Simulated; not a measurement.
# Quasiparticle gap of MoSi2N4/MoSi2N4 (MoSi2N4 type bilayer), part 3 of 3

Aim: the quasiparticle gap of MoSi2N4/MoSi2N4 (MoSi2N4 type bilayer), starting from PBE.

PBE, then G0W0 on it, plane waves, PAW. Known limits of the many-body steps: not at the basis limit; coarse mesh for a sheet; no spin-orbit coupling.

So far. Step 3 (Bands along the symmetry lines): The gap is indirect, with the least direct gap 0.34 eV higher. Step 4 (G0W0 on the 6×6×1 mesh): The gap on the mesh goes from 1.75 eV to 2.53 eV, a correction of +0.78 eV. Between the two edge states, bare exchange in place of the xc potential would open the gap by 5.46 eV, and correlation takes back 4.68 eV.

## (5) Spin-orbit coupling

The many-body steps leave out spin-orbit coupling, so its effect is taken from a two-component run, with twice the bands.

This step: DFT, PBE with spin-orbit coupling, plane waves, PAW; PAW set soft_1.

The input, input.yaml:

```yaml
crystal:
  lattice:
    - [2.8930144177, 0.0, 0.0]
    - [-1.4465072088, 2.5054239792, 0.0]
    - [0.0, 0.0, 57.9]
  atoms:
    - { symbol: Mo, position: [0.0, 0.0, 0.4104804936] }
    - { symbol: "N", position: [0.3333333333, 0.6666666667, 0.4319520247] }
    - { symbol: "N", position: [0.3333333333, 0.6666666667, 0.3890019749] }
    - { symbol: Si, position: [0.3333333333, 0.6666666667, 0.4619885964] }
    - { symbol: Si, position: [0.3333333333, 0.6666666667, 0.3589549054] }
    - { symbol: "N", position: [0.6666666667, 0.3333333333, 0.4707827309] }
    - { symbol: "N", position: [0.6666666667, 0.3333333333, 0.3501284131] }
    - { symbol: Mo, position: [0.0, 0.0, 0.5895195064] }
    - { symbol: "N", position: [0.3333333333, 0.6666666667, 0.6109980251] }
    - { symbol: "N", position: [0.3333333333, 0.6666666667, 0.5680479753] }
    - { symbol: Si, position: [0.3333333333, 0.6666666667, 0.6410450946] }
    - { symbol: Si, position: [0.3333333333, 0.6666666667, 0.5380114036] }
    - { symbol: "N", position: [0.6666666667, 0.3333333333, 0.6498715869] }
    - { symbol: "N", position: [0.6666666667, 0.3333333333, 0.5292172691] }
  periodic: [true, true, false]
kpoints:
  mp_grid: { grid: [9, 9, 1] }
  band_path:
    path: [[0.0, 0.0, 0.0], [0.5, 0.0, 0.0], [0.3333333333, 0.3333333333, 0.0]]
    npoints: 1
hamiltonian:
  xc: pbe
  pseudopotentials: { kind: paw_fr, paw: { folder: soft_1 } }
scf:
  occupations: { method: fixed }
  n_extra_bands: 16
magnetization:
  noncollinear: true
  spin_orbit: true
output:
  eigenvalues: true
  forces: true
  stress: true
```

Launch:

```
> dft run input.yaml --threads 8 --pin off --max-ram 17510MiB --backend cpu --events-out ev --progress --plain --runs-dir out
```

Numbers of over 12 decimals in the logs are rounded to 6 here.

The program printed:

```text
[...]
non-collinear run that drives no moment, with spin-orbit: no starting moment large enough to seed its density (crystal.atoms[].spin), no starting occupations that ask for one, no magnetisation constraint and no magnetic field, so the semilocal B_xc is pinned to zero
Crystal: 14 atoms, lattice volume = 419.672 Å³
Basis set: ecut = 420 eV, 8173 PW (Γ), exchange–correlation on 40×40×800 points (8 copies of the dense FFT grid, shifted against one another)
Bands: 100, of which v1, the nominal top of the filled ones, is band 84 counted from 1 (83 counted from 0)
Symmetry: 12 space group operations + 12 with time reversal
[...]
k-points: 12 of 81 (time reversal used)
Projection manifold: j_resolved (fully-relativistic pseudo-atomic orbitals)
[...]
SCF iter   1: F=—  HF=-15562.054016 eV  |F-HF|=—  |Δ(HF+E_count)|=         —  Δρ=1.21e-1  dr2=7.32e1  dr2_m=0.00e0 (ungated)  ethr=3.10e-3  |M|=0.00e0 ∫|m|=0.00e0 μB  |m|>n=0.0e0 m-floor=0.0e0 τ_xc=0.0e0  β_m=0.30  ⟨swp⟩=8.4  Hψ=8562  notcnv=0  defer=136
[...]
spin=Noncollinear: Resta preconditioning applied to the charge; magnetization (m_x, m_y, m_z) channels mix plain (no charge-response kernel on spin).
SCF iter   2: F=—  HF=-15544.196601 eV  |F-HF|=—  |Δ(HF+E_count)|=    1.79e1  Δρ=4.00e-2  dr2=6.59e0  dr2_m=0.00e0 (ungated)  ethr=3.10e-3  |M|=0.00e0 ∫|m|=0.00e0 μB  |m|>n=0.0e0 m-floor=0.0e0 τ_xc=0.0e0  β_m=0.34  ⟨swp⟩=5.9  Hψ=4234  notcnv=0  defer=131
[...]
Free energy (F): -15542.534401 eV
[...]
Internal energy: -15542.534401 eV  (E = F + TS)
E sigma→0 (E₀):  -15542.534401 eV
Fermi energy:    -5.347760 eV
[...]
--- Forces (eV/Å), atoms counted from 1 ---
  atom   1  Mo     0.00000000     0.00000000    -0.01096565
  atom   2  N      0.00000000     0.00000000     0.00339445
  atom   3  N      0.00000000     0.00000000    -0.00861524
  atom   4  Si     0.00000000     0.00000000     0.05026063
  atom   5  Si     0.00000000     0.00000000    -0.13390202
  atom   6  N     -0.00000000    -0.00000000     0.02652834
  atom   7  N     -0.00000000    -0.00000000    -0.06787447
  atom   8  Mo     0.00000000     0.00000000     0.01096565
  atom   9  N      0.00000000     0.00000000     0.00861524
  atom  10  N      0.00000000     0.00000000    -0.00339445
  atom  11  Si     0.00000000     0.00000000     0.13390202
  atom  12  Si     0.00000000     0.00000000    -0.05026063
  atom  13  N     -0.00000000    -0.00000000     0.06787447
  atom  14  N      0.00000000    -0.00000000    -0.02652834
  max |Σ_I F_I| component: 1.45e-15 eV/Å
--- 2D stress c σ (N/m, compression-positive) ---
        8.837854       0.000000       0.000000
        0.000000       8.837854       0.000000
        0.000000       0.000000       0.000000
  P = ½ c Tr σ = 8.8379 N/m
--- Band table (eV; the first three rows and the last of 12) ---
  k-point 0: bands = [... 80 lower, -5.4101, -5.4101, -5.3478, -5.3478, -2.6129, -2.6129, -2.6126, -2.6126, ... 12 higher]
  k-point 1: bands = [... 80 lower, -5.6462, -5.6462, -5.6186, -5.6186, -2.7735, -2.7735, -2.7203, -2.7203, ... 12 higher]
  k-point 2: bands = [... 80 lower, -6.3486, -6.3486, -6.3397, -6.3397, -2.7116, -2.7116, -2.6833, -2.6833, ... 12 higher]
  k-point 11: bands = [... 80 lower, -5.7761, -5.7515, -5.6458, -5.6235, -3.5985, -3.5985, -3.5957, -3.5957, ... 12 higher]
[key lines of the parts left out:]
SCF converged after 11 iterations
Magnetization: |M| = 0.0000 μB,  M = (+0.0000, +0.0000, +0.0000) μB
```

Run time: 53 s. Hardware: 8 threads of Arm Neoverse V2, shared host; peak memory 6.1 GiB; 6.8 min of CPU time.

Numbers from this step:

```
gap                             : 1.749 eV
valence top at                  : Γ
conduction bottom at            : K
least direct gap                : 2.025 eV
cell height                     : 57.9 Å
thickness between outer atoms   : 17.36 Å
ionisation potential (top face) : 5.348 eV
electron affinity (top face)    : 3.598 eV
```

The gap is that of PBE.

With spin-orbit coupling the PBE gap goes from 1.752 eV to 1.749 eV, a change of −0.003 eV, read at the same corners and edge points and on the mesh. Added to the G0W0 gap, 2.528 eV, it gives 2.525 eV.

## (6) Summary of results

```yaml
pbe_gap: 1.75 eV, indirect
g0w0_gap_on_the_mesh: 2.53 eV, from k = Γ to k = (0.333, 0.333, 0.000)
with_the_spin_orbit_change: 2.52 eV
gw_settings: 6×6×1 mesh, 388 empty bands, screening to 55 eV, PAW set soft_1 files
known_limits: not at the basis limit; coarse mesh for a sheet
```

What this shows: G0W0 changes the gap by +0.78 eV, from 1.75 eV to 2.53 eV on the mesh: the valence edge shifts by +0.32 eV and the conduction edge by +1.10 eV on the run's own scale; in a sheet such absolute shifts are far from their band limit. Z is 0.76 and 0.76 at the edges, as usual for well-defined quasiparticles. The GW step took 3.4 min, about 18 times the 11 s of the PBE step. The run is at finite bands, cutoff and mesh; with a second rung (198 bands and 30 eV gave 2.59 eV, 430 bands and 55 eV 2.53 eV), a line in one over the bands estimates the limit at 2.48 eV on this mesh. The mesh in the plane is coarse for a sheet; gap and any exciton binding can still move on denser ones.

[Paths, hosts, dates, memory and timing lines, banners, echoed tables and standing remarks are left out of the program output.]

[Logs are printed without paths, hosts, clocks, repeated set-up lines and the standing remarks that a program may print on its own settings, such as how far it seeks lower states.]

[Runs of the session that timed out or met a known fault of the program may be left out.]

[Cells called generated may have been cut or substituted from an entry of the Crystallography Open Database or the Materials Project.]

[Hosts, paths, dates, database ids (printed as entryN), source tags and the programs' standing remarks are cut or masked in the printed files.]
